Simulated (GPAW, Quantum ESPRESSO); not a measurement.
**Near-edge structure at the C K edge of MgNi3C (Pm-3m)**

Do two independent programs agree on the C K edge of MgNi3C (Pm-3m)? The same cell and functional are run with XSpectra and with GPAW.

Program: Quantum ESPRESSO 7.5. Level of theory: core-hole supercells, plane-wave PAW LDA (first program; GPAW 26.7.0 follows as the second). Results are calculated unless marked as measured.

This is a report of a sequence of runs, with most program output left out.

**1. Set-up**

Symmetry: Pm-3m, No. 221, cubic system. The conventional cell has a = 3.809 Å, b = 3.809 Å, c = 3.809 Å, α = 90.00°, β = 90.00°, γ = 90.00°. Ni has 2 C at 1.90 Å and 4 Mg at 2.69 Å and 8 Ni at 2.69 Å nearest. Nearest to Mg lie 12 Ni at 2.69 Å. Nearest to C lie 6 Ni at 1.90 Å. Farther neighbours are not listed.

**2. Ground state of the crystal (Quantum ESPRESSO)**

A plain self-consistent run shows whether there is a gap and which moments survive; both decide the set-up of the core-hole run.

Input file scf.in:

```
&control
   calculation='scf', prefix='x', pseudo_dir='../pp', outdir='tmp', tprnfor=.true.
/
&system
   ibrav=0, nat=5, ntyp=3, nbnd=30
   ecutwfc=58, ecutrho=430
   occupations='smearing', smearing='mv', degauss=0.015
   nspin=2
   starting_magnetization(1)=0.20
/
&electrons
   conv_thr=5.0e-08, electron_maxstep=120
   mixing_beta=0.3, mixing_mode='local-TF'
/
ATOMIC_SPECIES
Ni 1.0 Ni.lda-n-kjpaw.UPF
Mg 1.0 Mg.lda-spnl-kjpaw.UPF
C3 1.0 C.lda-n-kjpaw.UPF
CELL_PARAMETERS angstrom
  3.80890000 0.00000000 0.00000000
  0.00000000 3.80890000 0.00000000
  0.00000000 0.00000000 3.80890000
ATOMIC_POSITIONS crystal
Ni   0.50000000 0.50000000 0.00000000
Ni   0.50000000 0.00000000 0.50000000
Ni   0.00000000 0.50000000 0.50000000
Mg   0.00000000 0.00000000 0.00000000
C3   0.50000000 0.50000000 0.50000000
K_POINTS automatic
7 7 7 0 0 0
```

Input file Ni.lda-n-kjpaw.ld1.in:

```
&input
   title='Ni', zed=28., rel=1, iswitch=3, dft='PZ',
   config='[Ar] 4s2 4p0 3d8'
/
&inputp
   file_pseudopw='Ni.lda-n-kjpaw.UPF', author='',
   lpaw=.true.,
   pseudotype=3,
   lloc=-1,
   rcloc=2.1,
   which_augfun='PSQ',
   rmatch_augfun_nc=.true.,
   nlcc=.true.,
   new_core_ps=.true.,
   rcore=1.0,
   tm=.true.,
   lgipaw_reconstruction=.true., use_paw_as_gipaw=.true.
/
6
4S 1 0 2.00  0.00  1.30  2.20  0.0
4S 1 0 0.00  6.30  1.30  2.20  0.0
4P 2 1 0.00  0.00  1.30  2.20  0.0
4P 2 1 0.00  6.50  1.30  2.20  0.0
3D 3 2 8.00  0.00  1.30  1.80  0.0
3D 3 2 0.00 -0.40  1.30  1.80  0.0
```

Input file Mg.lda-spnl-kjpaw.ld1.in:

```
&input
   title='Mg', zed=12., rel=1, iswitch=3, dft='PZ',
   config='[Ne] 3s2.0 3p0 3d-1'
/
&inputp
   file_pseudopw='Mg.lda-spnl-kjpaw.UPF', author='',
   lpaw=.true.,
   pseudotype=3,
   lloc=2,
   which_augfun='PSQ',
   rmatch_augfun_nc=.true.,
   nlcc=.true.,
   new_core_ps=.true.,
   rcore=0.5,
   tm=.true.,
   lgipaw_reconstruction=.true., use_paw_as_gipaw=.true.
/
5
2S  1  0  2.00  0.00  0.70  1.40  0.0
3S  2  0  2.00  0.00  0.70  1.40  0.0
2P  2  1  6.00  0.00  0.90  1.30  0.0
2P  2  1  0.00 -3.05  0.90  1.30  0.0
3D  3  2  0.00  1.00  1.20  1.20  0.0
```

Input file C.lda-n-kjpaw.ld1.in:

```
&input
   title='C', zed=6., rel=1, iswitch=3, dft='PZ',
   config='[He] 2s2 2p2'
/
&inputp
   file_pseudopw='C.lda-n-kjpaw.UPF', author='',
   lpaw=.true.,
   pseudotype=3,
   lloc=-1,
   rcloc=0.9,
   which_augfun='PSQ',
   rmatch_augfun_nc=.true.,
   nlcc=.true.,
   new_core_ps=.true.,
   rcore=0.7,
   tm=.true.,
   lgipaw_reconstruction=.true., use_paw_as_gipaw=.true.
/
4
2S  1  0  2.00  0.00  1.00  1.20  0.0
2S  1  0  0.00  3.00  1.00  1.20  0.0
2P  2  1  2.00  0.00  0.90  1.40  0.0
2P  2  1  0.00  0.05  0.90  1.40  0.0
```

Launch:

```sh
> OMP_NUM_THREADS=1 mpirun --oversubscribe --bind-to none -np 4 pw.x -nk 4 -in scf.in > scf.out
```

Run time: 27 s. Hardware: 4 MPI ranks of Arm Neoverse V1, shared host; peak memory 0.15 GiB; 1.8 min of CPU time.

Absorbing atoms carry a label of their own (element plus a letter or digit), as the spectrum program needs them as separate species.

The mesh shows no gap, so the system is treated as a metal and the core electron is put at the Fermi level (neutral cell).

**3. Spectrum without a core hole, C atom 5 (Quantum ESPRESSO)**

This cheap baseline ignores the attraction of the hole: it shows the absorber's empty states as they are in the ground state.

The absorber has 6 Ni at 1.90 Å (octahedral, site symmetry m-3m).

Input file xspectra.in:

```
&input_xspectra
   calculation='xanes_dipole', edge='K'
   prefix='x', outdir='tmp', xiabs=3, xe0=11.4054
   xonly_plot=.false., x_save_file='xanes.sav'
   xniter=3000, xcheck_conv=20, xerror=0.005
   xcoordcrys=.false., xepsilon(1)=1, xepsilon(2)=0, xepsilon(3)=0
/
&plot
   xnepoint=413, xemin=-10, xemax=45, terminator=.true., cut_occ_states=.true.
   xgamma=0.4
/
&pseudos
   filecore='../C.wfc'
/
&cut_occ
   cut_desmooth=0.1, cut_stepl=0.05, cut_stepu=0.05, cut_ierror=1e-5
/
8 8 8 0 0 0
```

Launch:

```sh
> OMP_NUM_THREADS=1 mpirun --oversubscribe --bind-to none -np 4 xspectra.x -nk 4 -in xspectra.in > xspectra.out
```

Wall time 2.3 min (4 MPI ranks); peak memory 0.14 GiB.

The C K spectrum, C atom 5, no core hole (energy from the energy zero of the input (xe0, at the border of filled and empty states); intensity scaled to a mean of 1 over the first 20 eV; the points at xe0, where the cut of filled states can leave a spike, are interpolated):

```tsv
E (eV)	intensity
-2.0	0.07
-1.5	0.09
-1.0	0.14
-0.5	0.25
0.0	0.65
0.5	1.05
1.0	1.02
1.5	0.66
2.0	0.59
2.5	0.72
3.0	1.00
3.5	1.42
4.0	1.76
4.5	1.84
5.0	1.40
5.5	1.36
6.0	1.18
6.5	1.21
7.0	1.66
7.5	1.79
8.0	1.70
8.5	1.69
9.0	1.15
9.5	0.69
10.0	0.45
10.5	0.39
11.0	0.34
11.5	0.31
12.0	0.31
12.5	0.33
13.0	0.36
13.5	0.36
14.0	0.43
14.5	0.48
15.0	0.63
15.5	0.80
16.0	0.93
16.5	1.33
17.0	1.63
17.5	1.83
18.0	1.74
18.5	1.16
19.0	0.91
19.5	0.74
20.0	0.71
20.5	0.85
21.0	0.96
21.5	1.05
22.0	0.96
22.5	1.03
23.0	0.96
23.5	0.77
24.0	0.61
24.5	0.65
25.0	0.65
25.5	0.71
26.0	0.87
26.5	0.88
27.0	0.74
27.5	0.49
28.0	0.52
28.5	0.67
29.0	0.65
29.5	0.48
30.0	0.41
30.5	0.33
31.0	0.28
31.5	0.24
32.0	0.29
```

Main maxima below 24 eV (height): 0.7 eV (1.10), 4.4 eV (1.89), 7.5 eV (1.79), 8.3 eV (1.77), 17.6 eV (1.84) and 21.4 eV (1.07). A K edge sees empty p states; the first features are C p mixed into the empty d states of the Ni neighbours, and the broad ones above probably into the cations' higher empty bands.

**4. Another broadening**

The final state's lifetime shortens with energy, so measured features broaden above the edge; the saved Lanczos coefficients are redrawn with a width that grows.

Input file xspectra_plot.in:

```
&input_xspectra
   calculation='xanes_dipole', edge='K'
   prefix='x', outdir='tmp', xiabs=3, xe0=11.4054
   xonly_plot=.true., x_save_file='xanes.sav'
   xniter=3000, xcheck_conv=20, xerror=0.005
   xcoordcrys=.false., xepsilon(1)=1, xepsilon(2)=0, xepsilon(3)=0
/
&plot
   xnepoint=413, xemin=-10, xemax=45, terminator=.true., cut_occ_states=.true.
   gamma_mode='variable', gamma_energy(1)=4, gamma_energy(2)=25, gamma_value(1)=0.3, gamma_value(2)=2.5
/
&pseudos
   filecore='../C.wfc'
/
&cut_occ
   cut_desmooth=0.1, cut_stepl=0.05, cut_stepu=0.05, cut_ierror=1e-5
/
8 8 8 0 0 0
```

Launch:

```sh
> OMP_NUM_THREADS=1 xspectra.x -in xspectra_plot.in > xspectra_plot.out
```

Wall time 10 s (1 MPI rank); peak memory 0.11 GiB.

With a Lorentzian half width 0.3 eV up to 4 eV, rising linearly to 2.5 eV at 25 eV, the maxima are 0.7 eV (1.23), 4.4 eV (2.02), 7.5 eV (1.63) and 17.4 eV (1.15).

**5. Supercell without a hole, the energy reference (Quantum ESPRESSO)**

The photon energy needs a difference of total energies, so the cell and mesh of the coming hole run are first run without a hole.

Input file scf.in:

```
&control
   calculation='scf', prefix='x', pseudo_dir='../pp', outdir='tmp', tprnfor=.true.
/
&system
   ibrav=0, nat=10, ntyp=3, nbnd=60
   ecutwfc=58, ecutrho=430
   occupations='smearing', smearing='mv', degauss=0.015
   nspin=2
   starting_magnetization(1)=0.20
/
&electrons
   conv_thr=1.0e-07, electron_maxstep=120
   mixing_beta=0.3, mixing_mode='local-TF'
/
ATOMIC_SPECIES
Ni 1.0 Ni.lda-n-kjpaw.UPF
Mg 1.0 Mg.lda-spnl-kjpaw.UPF
C 1.0 C.lda-n-kjpaw.UPF
CELL_PARAMETERS angstrom
  3.80890000 0.00000000 3.80890000
  0.00000000 3.80890000 3.80890000
  -3.80890000 0.00000000 3.80890000
ATOMIC_POSITIONS crystal
Ni   0.00000000 0.50000000 0.50000000
Ni   0.50000000 0.50000000 0.00000000
Ni   0.50000000 0.00000000 0.00000000
Ni   0.00000000 0.00000000 0.50000000
Ni   0.00000000 0.50000000 0.00000000
Ni   0.50000000 0.50000000 0.50000000
Mg   0.00000000 0.00000000 0.00000000
Mg   0.50000000 0.00000000 0.50000000
C    0.25000000 0.50000000 0.75000000
C    0.75000000 0.50000000 0.25000000
K_POINTS automatic
7 7 7 0 0 0
```

Launch:

```sh
> OMP_NUM_THREADS=1 mpirun --oversubscribe --bind-to none -np 4 pw.x -nk 4 -in scf.in > scf.out
```

The job ended after 2.2 min (4 MPI ranks; peak memory 0.31 GiB).

Reference energy: -260817.661 eV with the cores included.

**6. The atom with a core hole (Quantum ESPRESSO)**

The final state has one core electron fewer, so a PAW data set is made for an atom with that hole.

Input file C.lda-n-kjpaw-1sch.ld1.in:

```
&input
   title='C', zed=6., rel=1, iswitch=3, dft='PZ',
   config='1s1 2s2 2p3'
/
&inputp
   file_pseudopw='C.lda-n-kjpaw-1sch.UPF', author='',
   lpaw=.true.,
   pseudotype=3,
   lloc=-1,
   rcloc=0.9,
   which_augfun='PSQ',
   rmatch_augfun_nc=.true.,
   nlcc=.true.,
   new_core_ps=.true.,
   rcore=0.7,
   tm=.true.,
   zval=5,
   lgipaw_reconstruction=.true., use_paw_as_gipaw=.true.
/
4
2S  1  0  2.00  0.00  1.00  1.20  0.0
2S  1  0  0.00  3.00  1.00  1.20  0.0
2P  2  1  3.00  0.00  0.90  1.40  0.0
2P  2  1  0.00  0.05  0.90  1.40  0.0
```

Launch:

```sh
> ld1.x < C.lda-n-kjpaw-1sch.ld1.in > C.lda-n-kjpaw-1sch.ld1.out
```

Run time: 0.66 s. Hardware: 1 MPI rank; peak memory 0.12 GiB.

Removing the core electron and adding it to the valence shell costs the free atom 287.2 eV.

**7. Supercell with XCH, C atom 5 (Quantum ESPRESSO)**

The holes are 5.4 Å apart. The excited electron is kept in the cell, where it fills the lowest empty states and screens the hole.

Changes to scf.in since step 5:

```diff
@@ -4,3 +4,3 @@
 &system
-   ibrav=0, nat=10, ntyp=3, nbnd=60
+   ibrav=0, nat=10, ntyp=4, nbnd=61
    ecutwfc=58, ecutrho=430
@@ -17,2 +17,3 @@
 Mg 1.0 Mg.lda-spnl-kjpaw.UPF
+C0 1.0 C.lda-n-kjpaw-1sch.UPF
 C 1.0 C.lda-n-kjpaw.UPF
@@ -31,3 +32,3 @@
 Mg   0.50000000 0.00000000 0.50000000
-C    0.25000000 0.50000000 0.75000000
+C0   0.25000000 0.50000000 0.75000000
 C    0.75000000 0.50000000 0.25000000
```

Launch:

```sh
> OMP_NUM_THREADS=1 mpirun --oversubscribe --bind-to none -np 4 pw.x -nk 4 -in scf.in > scf.out
```

Elapsed: 2.1 min, on 4 MPI ranks; peak memory 0.32 GiB; 8.6 min of CPU time.

Energy with the hole: -260531.072 eV, cores included.

**8. Spectrum with XCH, C atom 5 (Quantum ESPRESSO)**

The Lanczos recursion gives the spectrum without computing empty bands; each polarisation needs a run of its own on the full k mesh. xe0 is set between filled and empty states, and states below it are cut, here at the Fermi level, which holds the excited electron. The file of filecore holds the core orbital, taken from the hole-free data set.

Changes to xspectra.in since step 3:

```diff
@@ -2,3 +2,3 @@
    calculation='xanes_dipole', edge='K'
-   prefix='x', outdir='tmp', xiabs=3, xe0=11.4054
+   prefix='x', outdir='tmp', xiabs=3, xe0=11.4587
    xonly_plot=.false., x_save_file='xanes.sav'
```

Launch:

```sh
> OMP_NUM_THREADS=1 mpirun --oversubscribe --bind-to none -np 4 xspectra.x -nk 4 -in xspectra.in > xspectra.out
```

The job ended after 14 min (4 MPI ranks; peak memory 0.2 GiB; 57 min of CPU time).

The C K spectrum, C atom 5, excited-electron core hole (neutral cell) (energy from the energy zero of the input (xe0, at the border of filled and empty states); intensity scaled to a mean of 1 over the first 20 eV; the points at xe0, where the cut of filled states can leave a spike, are interpolated):

```tsv
E (eV)	intensity
-2.0	0.08
-1.5	0.12
-1.0	0.18
-0.5	0.36
0.0	0.96
0.5	1.34
1.0	0.86
1.5	0.77
2.0	1.08
2.5	1.51
3.0	1.68
3.5	2.05
4.0	2.16
4.5	1.67
5.0	1.29
5.5	1.13
6.0	1.10
6.5	1.43
7.0	1.55
7.5	1.39
8.0	1.19
8.5	0.75
9.0	0.42
9.5	0.31
10.0	0.31
10.5	0.31
11.0	0.29
11.5	0.30
12.0	0.34
12.5	0.41
13.0	0.46
13.5	0.54
14.0	0.63
14.5	0.79
15.0	1.04
15.5	1.21
16.0	1.65
16.5	1.73
17.0	1.70
17.5	1.22
18.0	0.79
18.5	0.57
19.0	0.54
19.5	0.58
20.0	0.80
20.5	0.92
21.0	0.84
21.5	0.82
22.0	0.81
22.5	0.70
23.0	0.57
23.5	0.43
24.0	0.48
24.5	0.58
25.0	0.58
25.5	0.64
26.0	0.69
26.5	0.61
27.0	0.48
27.5	0.49
28.0	0.45
28.5	0.42
29.0	0.39
29.5	0.27
30.0	0.28
30.5	0.26
31.0	0.22
31.5	0.22
32.0	0.30
```

Main maxima below 24 eV (height): 0.4 eV (1.38), 3.9 eV (2.21), 6.8 eV (1.59), 16.3 eV (1.82) and 20.6 eV (0.92). 

The total-energy difference is 286.59 eV. One term is added: -6.67 eV, since the hole is spin-paired here and a spin-polarised one costs that much less in the free atom (computed apart). The photon energy is then 279.92 eV. The functional leaves an error in such absolute values: in the free atom LDA prices this hole 2.9 eV below PBE (computed apart), and PBE is itself good to a few eV.

**9. Another broadening**

Changes to xspectra_plot.in since step 4:

```diff
@@ -2,3 +2,3 @@
    calculation='xanes_dipole', edge='K'
-   prefix='x', outdir='tmp', xiabs=3, xe0=11.4054
+   prefix='x', outdir='tmp', xiabs=3, xe0=11.4587
    xonly_plot=.true., x_save_file='xanes.sav'
```

Launch:

```sh
> OMP_NUM_THREADS=1 xspectra.x -in xspectra_plot.in > xspectra_plot.out
```

The job ended after 15 s (1 MPI rank; peak memory 0.11 GiB).

With a Lorentzian half width 0.3 eV up to 4 eV, rising linearly to 2.5 eV at 25 eV, the maxima are 0.4 eV (1.61), 2.5 eV (1.62), 3.9 eV (2.39), 6.8 eV (1.44) and 16.3 eV (1.12).

**10. The field without a hole (GPAW)**

The second program starts from its own ground state, on the same cell and functional.

Input file scf.py:

```python
import numpy as np
from ase import Atoms
from ase.parallel import parprint, paropen
from gpaw import GPAW, PW, FermiDirac, Mixer, MixerDif, setup_paths
from gpaw.test import gen
setup_paths.insert(0, '.')
gen('C', name='nch1s', xcname='LDA', corehole=(1, 0, 0), write_xml=True)
from gpaw.mpi import world
world.barrier()

atoms = Atoms('Ni3MgC',
    cell=[[3.8089, 0, 0],
     [0, 3.8089, 0],
     [0, 0, 3.8089]],
    scaled_positions=[[0.5, 0.5, 0],
     [0.5, 0, 0.5],
     [0, 0.5, 0.5],
     [0, 0, 0],
     [0.5, 0.5, 0.5]],
    magmoms=[2.0, 2.0, 2.0, 0.0, 0.0],
    pbc=True)
atoms.calc = calc = GPAW(legacy_gpaw=True, mode=PW(500, force_complex_dtype=True), xc='LDA', setups={4: 'nch1s'},
    kpts={'size': (7, 7, 7), 'gamma': True}, occupations=FermiDirac(0.05),
    charge=0, mixer=MixerDif(0.05, 8, 50), maxiter=150,
    convergence={'density': 0.0001, 'eigenstates': 1e-6}, txt='scf.txt')
energy = atoms.get_potential_energy() + calc.get_reference_energy()
ef = calc.get_fermi_level()
out = dict(energy=energy, fermi=ef, forces=atoms.get_forces().tolist(), magmoms=atoms.get_magnetic_moments().tolist())
parprint(f'all-electron energy {energy:.4f} eV, Fermi level {ef:.4f} eV')
ev = np.array([[calc.get_eigenvalues(k, s) for k in range(len(calc.get_ibz_k_points()))] for s in range(calc.get_number_of_spins())])
out['homo'], out['lumo'], out['counts'] = ev[ev < ef].max(), ev[ev > ef].min(), sorted(set((ev < ef).sum((0, 2)).tolist()))
out['filled'] = (ev[:, 0] < ef).sum(1).tolist()
import json
with paropen('out.json', 'w') as f:
    json.dump(out, f)
```

Launch:

```sh
> OMP_NUM_THREADS=1 mpirun -n 4 gpaw python scf.py
```

The mesh shows no gap, so the system is treated as a metal and the core electron is put at the Fermi level (neutral cell).

**11. Spectrum without a core hole, C atom 5 (GPAW)**

Without a hole the spectrum is the empty density of states of the right symmetry on the absorber, weighted by matrix elements. It needs only the small cell and serves as the baseline. The data set with a hole of occupation 0 only carries the core orbital.

Input file xas.py:

```python
import numpy as np
from ase import Atoms
from ase.parallel import parprint, paropen
from gpaw import GPAW, PW, FermiDirac, Mixer, MixerDif, setup_paths
from gpaw.test import gen
setup_paths.insert(0, '.')
gen('C', name='nch1s', xcname='LDA', corehole=(1, 0, 0), write_xml=True)
from gpaw.mpi import world
world.barrier()

atoms = Atoms('Ni3MgC',
    cell=[[3.8089, 0, 0],
     [0, 3.8089, 0],
     [0, 0, 3.8089]],
    scaled_positions=[[0.5, 0.5, 0],
     [0.5, 0, 0.5],
     [0, 0.5, 0.5],
     [0, 0, 0],
     [0.5, 0.5, 0.5]],
    magmoms=[2.0, 2.0, 2.0, 0.0, 0.0],
    pbc=True)
atoms.calc = calc = GPAW(legacy_gpaw=True, mode=PW(500, force_complex_dtype=True), xc='LDA', setups={4: 'nch1s'},
    kpts={'size': (9, 9, 9), 'gamma': True}, occupations=FermiDirac(0.1),
    charge=0, mixer=MixerDif(0.05, 8, 50), maxiter=150,
    convergence={'density': 0.0001, 'eigenstates': 1e-6}, txt='scf.txt')
energy = atoms.get_potential_energy() + calc.get_reference_energy()
ef = calc.get_fermi_level()
out = dict(energy=energy, fermi=ef, forces=atoms.get_forces().tolist(), magmoms=atoms.get_magnetic_moments().tolist())
parprint(f'all-electron energy {energy:.4f} eV, Fermi level {ef:.4f} eV')
ev = np.array([[calc.get_eigenvalues(k, s) for k in range(len(calc.get_ibz_k_points()))] for s in range(calc.get_number_of_spins())])
out['homo'], out['lumo'], out['counts'] = ev[ev < ef].max(), ev[ev > ef].min(), sorted(set((ev < ef).sum((0, 2)).tolist()))
out['filled'] = (ev[:, 0] < ef).sum(1).tolist()

from ase.units import Ha
from gpaw.xas import dipole_matrix_elements
nb = int(calc.get_number_of_electrons() / 2) + 51
top = nb
nscf = calc.fixed_density(kpts={'size': (8, 8, 8), 'gamma': True},
    convergence={'eigenstates': 1.0}, txt='nscf.txt')
nscf.diagonalize_full_hamiltonian(nbands=nb)
cell = atoms.cell.array
ops = [cell.T @ U.T @ np.linalg.inv(cell.T) for U in nscf.wfs.kd.symmetry.op_scc]
E = np.arange(-25, 34, 0.1)
fwhm = np.interp(E, [4, 25], [0.9, 3.5])
Y, X, zero, highest = 0, 0, 1e9, 1e9
for spin in range(nscf.get_number_of_spins()):
    wfs = nscf.wfs
    A = dipole_matrix_elements(wfs.setups[4])
    eps = np.zeros((wfs.kd.nibzkpts, nb))
    d = np.zeros((3, A.shape[1], wfs.kd.nibzkpts, nb), complex)
    for kpt in wfs.kpt_u:
        if kpt.s == spin and 4 in kpt.P_ani:
            eps[kpt.k] = kpt.eps_n * Ha
            d[:, :, kpt.k] = (kpt.weight * wfs.nspins / 2) ** 0.5 * np.inner(A, kpt.P_ani[4])
    world.sum(eps)
    world.sum(d)
    T = np.einsum('amkn,bmkn->abkn', d, d.conj()).real
    T = sum(np.einsum('ai,ijkn,bj->abkn', R, T, R) for R in ops) / len(ops)
    empty = eps > ef
    zero, highest = min(zero, eps[empty].min()), min(highest, eps[:, top - 1].min())
    lines = [(eps, T, empty)] if spin == 0 else lines + [(eps, T, empty)]
for eps, T, empty in lines:
    f = np.einsum('aakn->akn', T).reshape(3, -1)
    x = eps.ravel() - zero
    w = np.interp(x, E, fwhm) / 2.35482
    g = np.exp(-0.5 * ((E[:, None] - x) / w) ** 2) / (w * (2 * np.pi) ** 0.5)
    Y = Y + (f * empty.ravel()) @ g.T
    X = X + (f * ~empty.ravel()) @ g.T
out.update(E=E.round(2).tolist(), xas=Y.tolist(), xes=X.tolist(), zero=zero, valid=highest - zero, nk=len(eps), nb=nb)
for i in range(0, len(E), 10):
    parprint(f'{E[i]:7.2f}', *(f'{v:10.3e}' for v in Y[:, i]))
import json
with paropen('out.json', 'w') as f:
    json.dump(out, f)
```

Launch:

```sh
> OMP_NUM_THREADS=1 mpirun -n 4 gpaw python xas.py
```

The C K spectrum, C atom 5, no core hole (energy from the lowest empty level; intensity scaled to a mean of 1 over the first 20 eV):

```tsv
E (eV)	intensity
-2.0	0.00
-1.0	0.01
0.0	0.74
1.0	1.13
2.0	0.40
3.0	0.95
4.0	2.08
5.0	1.47
6.0	1.10
7.0	1.69
8.0	1.83
9.0	1.11
10.0	0.36
11.0	0.22
12.0	0.23
13.0	0.28
14.0	0.40
15.0	0.67
16.0	1.12
17.0	1.50
18.0	1.42
19.0	1.04
20.0	0.85
21.0	0.88
22.0	0.89
23.0	0.81
24.0	0.72
25.0	0.69
26.0	0.69
27.0	0.65
28.0	0.58
29.0	0.49
30.0	0.39
31.0	0.33
32.0	0.33
```

Main maxima below 24 eV (height): 0.6 eV (1.37), 4.2 eV (2.16), 7.6 eV (1.89), 17.3 eV (1.53) and 21.7 eV (0.90). 

The same matrix elements for filled bands give the C K emission of C atom 5 (ground-state approximation; energy from the lowest empty level, largest value 1):

```tsv
E (eV)	emission
-24.00	0.00
-23.25	0.00
-22.50	0.00
-21.75	0.00
-21.00	0.00
-20.25	0.00
-19.50	0.00
-18.75	0.00
-18.00	0.00
-17.25	0.00
-16.50	0.00
-15.75	0.00
-15.00	0.00
-14.25	0.00
-13.50	0.00
-12.75	0.00
-12.00	0.01
-11.25	0.00
-10.50	0.00
-9.75	0.00
-9.00	0.00
-8.25	0.00
-7.50	0.28
-6.75	0.99
-6.00	0.78
-5.25	0.86
-4.50	0.87
-3.75	0.27
-3.00	0.22
-2.25	0.10
-1.50	0.08
-0.75	0.13
0.00	0.24
0.75	0.02
1.50	0.00
2.25	0.00
3.00	0.00
```

Emission maxima: -6.8 eV (1.00), -4.8 eV (0.98) and -0.2 eV (0.27).

(Continued in part 2 of 2.)

[Logs are printed without paths, hosts, clocks, repeated set-up lines and the standing remarks that a program may print on its own settings, such as how far it seeks lower states.]

[Hosts, paths, dates, database ids (printed as entryN), source tags and the programs' standing remarks are cut or masked in the printed files.]

[Lists of maxima count a maximum above −3 eV only where it reaches 4 % of the highest in the window and stands out from its surroundings by 2 % of it (1.5 % where it reaches 55 %); shoulders and weaker maxima are passed over, and of the rest the first, up to two pre-edge ones and the few strongest are named.]
